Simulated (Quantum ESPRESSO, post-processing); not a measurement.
# puckered SnS, 1 layer, stepped through strain along the second axis, part 6 of 6

Aim: how the results for puckered SnS, 1 layer change with strain along the second axis.

Quantum ESPRESSO 7.5; plane-wave DFT, PBE, GBRV ultrasoft pseudopotentials.

So far. Step 9 (Relaxing the ions, 3 %): The relaxation lowers the energy by 1 meV an atom.

## (11) Relaxing the ions, 4 %

m8.relax.in reads:

```
&control
  prefix = 'm8.relax'
  outdir = './out'
  pseudo_dir = './pseudo'
  nstep = 40
  forc_conv_thr = 0.0003
  calculation = 'relax'
  tstress = .true.
/
&system
  ibrav = 0
  nat = 4
  ntyp = 2
  ecutwfc = 50
  ecutrho = 250
  occupations = 'smearing'
  smearing = 'fd'
  degauss = 0.002
/
&electrons
  conv_thr = 1e-09
  mixing_beta = 0.4
  electron_maxstep = 120
  mixing_mode = 'plain'
/
&ions
/
ATOMIC_SPECIES
  Sn  118.7100  sn_pbe_v1.4.uspp.F.UPF
  S   32.0600  s_pbe_v1.4.uspp.F.UPF
CELL_PARAMETERS angstrom
  4.20653114400000 0.00000000000000 0.00000000000000
  0.00000000000000 4.20861889136000 0.00000000000000
  0.00000000000000 0.00000000000000 17.63760000000000
ATOMIC_POSITIONS crystal
  Sn  0.032237732800 0.000000000000 0.417624779700
  S   0.467762267200 0.500000000000 0.436205084800
  S   0.967762267200 0.000000000000 0.563794915200
  Sn  0.532237732800 0.500000000000 0.582375220300
K_POINTS automatic
  8 8 1 0 0 0
```

Launch:

```console
$ OMP_NUM_THREADS=1 mpirun -n 4 pw.x -nk 4 -in m8.relax.in > m8.relax.out
```

The log of the run:

```text
[banner, memory and clock lines left out]
Program PWSCF v.7.5 starts
[...]
Message from routine setup:
[...]
number of electrons       =        40.00
     number of Kohn-Sham states=           24
     kinetic-energy cutoff     =      50.0000  Ry
     charge density cutoff     =     250.0000  Ry
[...]
number of k points=    25  Fermi-Dirac smearing, width (Ry)=  0.0020
[...]
Dense  grid:   140511 G-vectors     FFT dimensions: (  48,  48, 180)
[...]
negative rho (up, down):  2.733E-04 0.000E+00
     Starting wfcs are   26 randomized atomic wfcs
[...]
negative rho (up, down):  9.570E-05 0.000E+00
[...]
estimated scf accuracy    <       1.32937785 Ry
[...]
negative rho (up, down):  1.804E-04 0.000E+00
[...]
estimated scf accuracy    <       0.10931525 Ry
[...]
negative rho (up, down):  2.642E-04 0.000E+00
[...]
estimated scf accuracy    <       0.01121830 Ry
[...]
negative rho (up, down):  3.639E-04 0.000E+00
[...]
estimated scf accuracy    <       0.00157660 Ry
[...]
negative rho (up, down):  3.634E-04 0.000E+00
[...]
estimated scf accuracy    <       0.00013760 Ry
[...]
negative rho (up, down):  3.734E-04 0.000E+00
[...]
estimated scf accuracy    <       0.00001779 Ry
[...]
negative rho (up, down):  3.847E-04 0.000E+00
[...]
estimated scf accuracy    <       0.00000679 Ry
[...]
negative rho (up, down):  3.864E-04 0.000E+00
[...]
estimated scf accuracy    <       0.00000088 Ry
[...]
negative rho (up, down):  3.880E-04 0.000E+00
[...]
estimated scf accuracy    <       0.00000026 Ry
[...]
negative rho (up, down):  3.887E-04 0.000E+00
[...]
estimated scf accuracy    <       0.00000002 Ry
[...]
negative rho (up, down):  3.892E-04 0.000E+00
[...]
estimated scf accuracy    <       0.00000002 Ry
[...]
negative rho (up, down):  3.895E-04 0.000E+00
[...]
estimated scf accuracy    <          7.0E-09 Ry
[...]
negative rho (up, down):  3.899E-04 0.000E+00
[...]
the Fermi energy is    -0.1147 ev
!    total energy              =    -366.80398949 Ry
     estimated scf accuracy    <          5.2E-11 Ry
     smearing contrib. (-TS)   =      -0.00000000 Ry
     internal energy E=F+TS    =    -366.80398949 Ry
[...]
one-electron contribution =   -1038.99116107 Ry
     hartree contribution      =     531.92461621 Ry
     xc contribution           =    -102.71637285 Ry
     ewald contribution        =     242.97892822 Ry
     convergence has been achieved in  13 iterations
     negative rho (up, down):  3.899E-04 0.000E+00
[...]
Total force =     0.010909     Total SCF correction =     0.000013
[...]
negative rho (up, down):  3.899E-04 0.000E+00
[...]
negative rho (up, down):  3.913E-04 0.000E+00
[...]
negative rho (up, down):  3.915E-04 0.000E+00
[...]
estimated scf accuracy    <       0.00001061 Ry
[...]
negative rho (up, down):  3.915E-04 0.000E+00
[...]
estimated scf accuracy    <       0.00000102 Ry
[...]
negative rho (up, down):  3.916E-04 0.000E+00
[...]
estimated scf accuracy    <       0.00000024 Ry
[...]
negative rho (up, down):  3.916E-04 0.000E+00
[...]
estimated scf accuracy    <       0.00000004 Ry
[...]
negative rho (up, down):  3.915E-04 0.000E+00
[...]
estimated scf accuracy    <          3.7E-09 Ry
[...]
negative rho (up, down):  3.915E-04 0.000E+00
[...]
the Fermi energy is    -0.1137 ev
!    total energy              =    -366.80410093 Ry
     estimated scf accuracy    <          7.9E-10 Ry
     smearing contrib. (-TS)   =      -0.00000000 Ry
     internal energy E=F+TS    =    -366.80410093 Ry
[...]
one-electron contribution =   -1040.12981119 Ry
     hartree contribution      =     532.48950811 Ry
     xc contribution           =    -102.71965372 Ry
     ewald contribution        =     243.55585587 Ry
     convergence has been achieved in   6 iterations
     negative rho (up, down):  3.915E-04 0.000E+00
[...]
Total force =     0.009620     Total SCF correction =     0.000156
[...]
negative rho (up, down):  3.915E-04 0.000E+00
[...]
WARNING: bfgs curvature condition failed, Theta= 0.910
[...]
negative rho (up, down):  3.929E-04 0.000E+00
[...]
negative rho (up, down):  3.933E-04 0.000E+00
[...]
estimated scf accuracy    <       0.00001248 Ry
[...]
negative rho (up, down):  3.933E-04 0.000E+00
[...]
estimated scf accuracy    <       0.00000124 Ry
[...]
negative rho (up, down):  3.934E-04 0.000E+00
[...]
estimated scf accuracy    <       0.00000029 Ry
[...]
negative rho (up, down):  3.934E-04 0.000E+00
[...]
estimated scf accuracy    <       0.00000005 Ry
[...]
negative rho (up, down):  3.933E-04 0.000E+00
[...]
estimated scf accuracy    <          4.4E-09 Ry
[...]
negative rho (up, down):  3.933E-04 0.000E+00
[...]
estimated scf accuracy    <          6.9E-10 Ry
[...]
negative rho (up, down):  3.933E-04 0.000E+00
[...]
estimated scf accuracy    <          1.0E-10 Ry
[...]
negative rho (up, down):  3.933E-04 0.000E+00
[...]
estimated scf accuracy    <          5.9E-11 Ry
[...]
negative rho (up, down):  3.933E-04 0.000E+00
[...]
the Fermi energy is    -0.1117 ev
!    total energy              =    -366.80420760 Ry
     estimated scf accuracy    <          1.9E-12 Ry
     smearing contrib. (-TS)   =      -0.00000000 Ry
     internal energy E=F+TS    =    -366.80420760 Ry
[...]
one-electron contribution =   -1041.34058582 Ry
     hartree contribution      =     533.09028736 Ry
     xc contribution           =    -102.72312083 Ry
     ewald contribution        =     244.16921169 Ry
     convergence has been achieved in   9 iterations
     negative rho (up, down):  3.933E-04 0.000E+00
[...]
Total force =     0.008189     Total SCF correction =     0.000006
[...]
negative rho (up, down):  3.933E-04 0.000E+00
[...]
negative rho (up, down):  3.953E-04 0.000E+00
[...]
negative rho (up, down):  3.959E-04 0.000E+00
[...]
estimated scf accuracy    <       0.00002513 Ry
[...]
negative rho (up, down):  3.961E-04 0.000E+00
[...]
estimated scf accuracy    <       0.00000257 Ry
[...]
negative rho (up, down):  3.964E-04 0.000E+00
[...]
estimated scf accuracy    <       0.00000068 Ry
[...]
negative rho (up, down):  3.964E-04 0.000E+00
[...]
estimated scf accuracy    <       0.00000010 Ry
[...]
negative rho (up, down):  3.963E-04 0.000E+00
[...]
estimated scf accuracy    <       0.00000001 Ry
[...]
!    total energy              =    -366.80434016 Ry
     estimated scf accuracy    <          5.4E-12 Ry
     smearing contrib. (-TS)   =      -0.00000000 Ry
     internal energy E=F+TS    =    -366.80434016 Ry
[...]
one-electron contribution =   -1043.07251143 Ry
     hartree contribution      =     533.94931614 Ry
     xc contribution           =    -102.72810029 Ry
     ewald contribution        =     245.04695543 Ry
     convergence has been achieved in   9 iterations
     negative rho (up, down):  3.963E-04 0.000E+00
[...]
Total force =     0.006457     Total SCF correction =     0.000011
[...]
negative rho (up, down):  3.963E-04 0.000E+00
[...]
negative rho (up, down):  3.991E-04 0.000E+00
[...]
negative rho (up, down):  4.005E-04 0.000E+00
[...]
estimated scf accuracy    <       0.00004673 Ry
[...]
negative rho (up, down):  4.010E-04 0.000E+00
[...]
estimated scf accuracy    <       0.00000579 Ry
[...]
negative rho (up, down):  4.014E-04 0.000E+00
[...]
estimated scf accuracy    <       0.00000160 Ry
[...]
negative rho (up, down):  4.016E-04 0.000E+00
[...]
estimated scf accuracy    <       0.00000015 Ry
[...]
negative rho (up, down):  4.015E-04 0.000E+00
[...]
estimated scf accuracy    <       0.00000004 Ry
[...]
negative rho (up, down):  4.016E-04 0.000E+00
[...]
estimated scf accuracy    <       0.00000002 Ry
[...]
negative rho (up, down):  4.016E-04 0.000E+00
[...]
estimated scf accuracy    <          6.6E-10 Ry
[...]
negative rho (up, down):  4.016E-04 0.000E+00
[...]
estimated scf accuracy    <          1.5E-09 Ry
[...]
negative rho (up, down):  4.016E-04 0.000E+00
[...]
estimated scf accuracy    <          3.0E-10 Ry
[...]
negative rho (up, down):  4.016E-04 0.000E+00
[...]
estimated scf accuracy    <          2.8E-11 Ry
[...]
negative rho (up, down):  4.016E-04 0.000E+00
[...]
the Fermi energy is    -0.0962 ev
!    total energy              =    -366.80448175 Ry
     estimated scf accuracy    <          9.1E-12 Ry
     smearing contrib. (-TS)   =      -0.00000000 Ry
     internal energy E=F+TS    =    -366.80448175 Ry
[...]
one-electron contribution =   -1045.53341591 Ry
     hartree contribution      =     535.16955966 Ry
     xc contribution           =    -102.73517677 Ry
     ewald contribution        =     246.29455127 Ry
     convergence has been achieved in  11 iterations
     negative rho (up, down):  4.016E-04 0.000E+00
[...]
Total force =     0.004890     Total SCF correction =     0.000020
[...]
negative rho (up, down):  4.016E-04 0.000E+00
[...]
negative rho (up, down):  4.043E-04 0.000E+00
[...]
negative rho (up, down):  4.064E-04 0.000E+00
[...]
estimated scf accuracy    <       0.00010066 Ry
[...]
negative rho (up, down):  4.074E-04 0.000E+00
[...]
estimated scf accuracy    <       0.00001235 Ry
[...]
negative rho (up, down):  4.084E-04 0.000E+00
[...]
estimated scf accuracy    <       0.00000349 Ry
[...]
negative rho (up, down):  4.087E-04 0.000E+00
[...]
estimated scf accuracy    <       0.00000049 Ry
[...]
negative rho (up, down):  4.087E-04 0.000E+00
[...]
estimated scf accuracy    <       0.00000006 Ry
[...]
negative rho (up, down):  4.089E-04 0.000E+00
[...]
estimated scf accuracy    <       0.00000002 Ry
[...]
negative rho (up, down):  4.089E-04 0.000E+00
[...]
estimated scf accuracy    <          1.8E-09 Ry
[...]
negative rho (up, down):  4.089E-04 0.000E+00
[...]
estimated scf accuracy    <          3.6E-09 Ry
[...]
negative rho (up, down):  4.090E-04 0.000E+00
[...]
estimated scf accuracy    <          4.1E-10 Ry
[...]
negative rho (up, down):  4.090E-04 0.000E+00
[...]
the Fermi energy is    -0.0743 ev
!    total energy              =    -366.80457951 Ry
     estimated scf accuracy    <          4.5E-12 Ry
     smearing contrib. (-TS)   =      -0.00000000 Ry
     internal energy E=F+TS    =    -366.80457951 Ry
[...]
one-electron contribution =   -1048.81289613 Ry
     hartree contribution      =     536.79501887 Ry
     xc contribution           =    -102.74453985 Ry
     ewald contribution        =     247.95783760 Ry
     convergence has been achieved in  10 iterations
     negative rho (up, down):  4.090E-04 0.000E+00
[...]
Total force =     0.005392     Total SCF correction =     0.000005
[...]
negative rho (up, down):  4.090E-04 0.000E+00
[...]
negative rho (up, down):  4.099E-04 0.000E+00
[...]
negative rho (up, down):  4.102E-04 0.000E+00
[...]
estimated scf accuracy    <       0.00000417 Ry
[...]
negative rho (up, down):  4.103E-04 0.000E+00
[...]
estimated scf accuracy    <       0.00000078 Ry
[...]
negative rho (up, down):  4.104E-04 0.000E+00
[...]
estimated scf accuracy    <       0.00000013 Ry
[...]
negative rho (up, down):  4.103E-04 0.000E+00
[...]
estimated scf accuracy    <       0.00000002 Ry
[...]
negative rho (up, down):  4.103E-04 0.000E+00
[...]
estimated scf accuracy    <          3.0E-09 Ry
[...]
negative rho (up, down):  4.103E-04 0.000E+00
[...]
estimated scf accuracy    <          2.8E-10 Ry
[...]
negative rho (up, down):  4.103E-04 0.000E+00
[...]
estimated scf accuracy    <          9.9E-11 Ry
[...]
negative rho (up, down):  4.103E-04 0.000E+00
[...]
the Fermi energy is    -0.0636 ev
!    total energy              =    -366.80460776 Ry
     estimated scf accuracy    <          3.0E-12 Ry
     smearing contrib. (-TS)   =      -0.00000000 Ry
     internal energy E=F+TS    =    -366.80460776 Ry
[...]
one-electron contribution =   -1049.15191817 Ry
     hartree contribution      =     536.96258624 Ry
     xc contribution           =    -102.74538862 Ry
     ewald contribution        =     248.13011279 Ry
     convergence has been achieved in   8 iterations
     negative rho (up, down):  4.103E-04 0.000E+00
[...]
Total force =     0.004996     Total SCF correction =     0.000010
[...]
negative rho (up, down):  4.103E-04 0.000E+00
[...]
the Fermi energy is    -0.0122 ev
!    total energy              =    -366.80469318 Ry
     estimated scf accuracy    <          6.8E-12 Ry
     smearing contrib. (-TS)   =      -0.00000000 Ry
     internal energy E=F+TS    =    -366.80469318 Ry
[...]
one-electron contribution =   -1048.21316876 Ry
     hartree contribution      =     536.49411365 Ry
     xc contribution           =    -102.74163506 Ry
     ewald contribution        =     247.65599699 Ry
     convergence has been achieved in   8 iterations
     negative rho (up, down):  4.123E-04 0.000E+00
[...]
Total force =     0.001099     Total SCF correction =     0.000006
[...]
negative rho (up, down):  4.123E-04 0.000E+00
[...]
negative rho (up, down):  4.122E-04 0.000E+00
[...]
negative rho (up, down):  4.123E-04 0.000E+00
[...]
estimated scf accuracy    <       0.00000010 Ry
[...]
negative rho (up, down):  4.123E-04 0.000E+00
[...]
estimated scf accuracy    <       0.00000002 Ry
[...]
negative rho (up, down):  4.123E-04 0.000E+00
[...]
estimated scf accuracy    <          2.5E-09 Ry
[...]
negative rho (up, down):  4.123E-04 0.000E+00
[...]
estimated scf accuracy    <          7.1E-10 Ry
[...]
negative rho (up, down):  4.123E-04 0.000E+00
[...]
estimated scf accuracy    <          7.0E-11 Ry
[...]
negative rho (up, down):  4.123E-04 0.000E+00
[...]
estimated scf accuracy    <          8.5E-11 Ry
[...]
negative rho (up, down):  4.123E-04 0.000E+00
[...]
estimated scf accuracy    <          8.9E-11 Ry
[...]
negative rho (up, down):  4.123E-04 0.000E+00
[...]
the Fermi energy is    -0.0106 ev
!    total energy              =    -366.80469455 Ry
     estimated scf accuracy    <          7.0E-12 Ry
     smearing contrib. (-TS)   =      -0.00000000 Ry
     internal energy E=F+TS    =    -366.80469455 Ry
[...]
```

Wall time 14 min (4 MPI ranks of Intel Xeon Platinum 8259CL at 2.50GHz (Skylake/Cascade Lake), shared host); peak memory 1.1 GiB; 57 min of CPU time.

The steps of the relaxation:

| step | energy less that of the first step (eV) | largest force (eV/Å) |
| --- | --- | --- |
| 1 | 0.0000 | 0.1884 |
| 2 | -0.0015 | 0.1647 |
| 3 | -0.0030 | 0.1365 |
| 4 | -0.0048 | 0.0984 |
| 5 | -0.0067 | 0.0753 |
| 6 | -0.0080 | 0.0905 |
| 7 | -0.0084 | 0.0818 |
| 8 | -0.0088 | 0.0664 |
| 9 | -0.0093 | 0.0400 |
| 10 | -0.0096 | 0.0142 |
| 11 | -0.0096 | 0.0153 |
| 12 | -0.0096 | 0.0158 |
| 13 | -0.0097 | 0.0163 |
| 14 | -0.0097 | 0.0157 |
| 15 | -0.0098 | 0.0136 |
| 16 | -0.0098 | 0.0085 |
| 17 | -0.0099 | 0.0040 |

The atoms that moved most (Å):

| atom | dx | dy | dz | length |
| --- | --- | --- | --- | --- |
| Sn1 | 0.013 | 0.000 | 0.046 | 0.048 |
| Sn4 | 0.013 | 0.000 | -0.046 | 0.048 |
| S2 | -0.013 | 0.000 | -0.035 | 0.037 |
| S3 | -0.013 | 0.000 | 0.035 | 0.037 |

The relaxation lowers the energy by 2 meV an atom.

This step gave:

- free energy: -4990.6324 eV
- Fermi energy: 0.0062 eV

## (12) SCF with pw.x, 4 %

m8.scf.in reads:

```
&control
  prefix = 'm8.scf'
  outdir = './out'
  pseudo_dir = './pseudo'
  calculation = 'scf'
  tprnfor = .true.
/
&system
  ibrav = 0
  nat = 4
  ntyp = 2
  ecutwfc = 40
  ecutrho = 200
  occupations = 'smearing'
  smearing = 'fd'
  degauss = 0.002
  nbnd = 24
/
&electrons
  conv_thr = 1e-09
  mixing_beta = 0.4
  electron_maxstep = 120
  mixing_mode = 'plain'
/
ATOMIC_SPECIES
  Sn  118.7100  sn_pbe_v1.4.uspp.F.UPF
  S   32.0600  s_pbe_v1.4.uspp.F.UPF
CELL_PARAMETERS angstrom
  4.20653114400000 0.00000000000000 0.00000000000000
  0.00000000000000 4.20861889136000 0.00000000000000
  0.00000000000000 0.00000000000000 17.63760000000000
ATOMIC_POSITIONS crystal
  Sn  0.035389406600 0.000000000000 0.420259910100
  S   0.464610593400 0.500000000000 0.434238787800
  S   0.964610593400 0.000000000000 0.565761212200
  Sn  0.535389406600 0.500000000000 0.579740089900
K_POINTS automatic
  8 8 1 0 0 0
```

Launch:

```console
$ OMP_NUM_THREADS=1 mpirun -n 4 pw.x -nk 4 -in m8.scf.in > m8.scf.out
```

The log of the run:

```text
[banner, memory and clock lines left out]
Program PWSCF v.7.5 starts
[...]
Message from routine setup:
[...]
number of electrons       =        40.00
     number of Kohn-Sham states=           24
     kinetic-energy cutoff     =      40.0000  Ry
     charge density cutoff     =     200.0000  Ry
[...]
number of k points=    25  Fermi-Dirac smearing, width (Ry)=  0.0020
[...]
Dense  grid:   100555 G-vectors     FFT dimensions: (  36,  36, 160)
[...]
negative rho (up, down):  3.070E-04 0.000E+00
     Starting wfcs are   26 randomized atomic wfcs
[...]
negative rho (up, down):  3.985E-05 0.000E+00
[...]
estimated scf accuracy    <       1.29670861 Ry
[...]
negative rho (up, down):  7.695E-06 0.000E+00
[...]
estimated scf accuracy    <       0.11787005 Ry
[...]
negative rho (up, down):  9.319E-06 0.000E+00
[...]
estimated scf accuracy    <       0.01013554 Ry
[...]
negative rho (up, down):  7.409E-05 0.000E+00
[...]
estimated scf accuracy    <       0.00172314 Ry
[...]
negative rho (up, down):  4.558E-05 0.000E+00
[...]
estimated scf accuracy    <       0.00084318 Ry
[...]
negative rho (up, down):  5.085E-05 0.000E+00
[...]
estimated scf accuracy    <       0.00001762 Ry
[...]
negative rho (up, down):  5.467E-05 0.000E+00
[...]
estimated scf accuracy    <       0.00000392 Ry
[...]
negative rho (up, down):  5.704E-05 0.000E+00
[...]
estimated scf accuracy    <       0.00000099 Ry
[...]
negative rho (up, down):  5.855E-05 0.000E+00
[...]
estimated scf accuracy    <       0.00000054 Ry
[...]
negative rho (up, down):  5.956E-05 0.000E+00
[...]
estimated scf accuracy    <       0.00000010 Ry
[...]
negative rho (up, down):  6.020E-05 0.000E+00
[...]
estimated scf accuracy    <          6.7E-09 Ry
[...]
negative rho (up, down):  6.061E-05 0.000E+00
[...]
estimated scf accuracy    <          4.5E-09 Ry
[...]
negative rho (up, down):  6.123E-05 0.000E+00
[...]
the Fermi energy is     0.0080 ev
!    total energy              =    -366.79205083 Ry
     estimated scf accuracy    <          1.1E-10 Ry
     smearing contrib. (-TS)   =      -0.00000000 Ry
     internal energy E=F+TS    =    -366.79205083 Ry
[...]
one-electron contribution =   -1049.17724520 Ry
     hartree contribution      =     536.98326966 Ry
     xc contribution           =    -102.74227312 Ry
     ewald contribution        =     248.14419783 Ry
     convergence has been achieved in  13 iterations
     negative rho (up, down):  6.123E-05 0.000E+00
[...]
Total force =     0.000348     Total SCF correction =     0.000041
[...]
```

It took 48 s on 4 MPI ranks; peak memory 0.59 GiB; 3.2 min of CPU time.

This step gave:

* free energy: -4990.4601 eV
* Fermi energy: 0.008 eV
* valence top, on the run's zero: -0.8294 eV
* conduction bottom, on the run's zero: 0.6735 eV
* gap by band count: 1.503 eV

## (13) The series side by side

The series in one table, energies over the lowest:

| strain along the second axis | energy (eV) | gap along the path (eV) | upper vacuum level over the valence top of the mesh (eV) | lower vacuum level over that top (eV) |
| --- | --- | --- | --- | --- |
| -4 % | 0.0734 | 1.194 | 4.375 | 4.375 |
| -3 % | 0.0500 | 1.243 | 4.399 | 4.399 |
| -2 % | 0.0312 | 1.258 | 4.415 | 4.415 |
| -1 % | 0.0167 | 1.343 | 4.465 | 4.465 |
| 0 % | 0.0069 | 1.44 | 4.523 | 4.523 |
| 1 % | 0.0013 | 1.51 | 4.572 | 4.572 |
| 2 % | 0.0000 | 1.498 | 4.621 | 4.621 |
| 3 % | 0.0031 | 1.479 | 4.682 | 4.682 |
| 4 % | 0.0102 | 1.462 | 4.742 | 4.742 |

## (14) A check by hand

A parabola through the energies within ±2 % has E = 21.98 eV × ε² -0.779 eV × ε; for the curvature, over A = 17.023 Å² this is 21.98 × 2/17.023 × 16.02 = 41 N/m.

## (15) Results

```
in-plane stiffness along the strain                                     : 41 N/m
gap along the path, at -4 % and at 4 %                                  : 1.19, 1.46 eV
upper vacuum level over the valence top of the mesh, at -4 % and at 4 % : 4.37, 4.74 eV
lower vacuum level over that top, at -4 % and at 4 %                    : 4.37, 4.74 eV
```

In words: The series holds 9 members; in-plane stiffness along the strain: 41 N/m (PBE, GBRV ultrasoft). The energy is lowest near 2 %, far from the reference cell, so the stiffness about zero is no equilibrium value. From -4 % to 4 % the gap along the path goes from 1.19 to 1.46 eV by way of 1.51 at 1 %. From -4 % to 4 % the upper vacuum level over the valence top of the mesh rises from 4.37 to 4.74 eV. From -4 % to 4 % the lower vacuum level over that top rises from 4.37 to 4.74 eV. Semilocal gaps are too small; the 1×1 cell can't ripple over many cells under compression as a free sheet would. No spin-orbit coupling.

[Logs are printed without paths, hosts, clocks, repeated set-up lines and the standing remarks that a program may print on its own settings, such as how far it seeks lower states.]

[Hosts, paths, dates, database ids (printed as entryN), source tags and the programs' standing remarks are cut or masked in the printed files.]

[Maps of the electrostatic potential energy from the unnamed code leave out the sawtooth potential of an applied field or a dipole correction, so their vacuum need not be flat; planar profiles and work functions include it.]
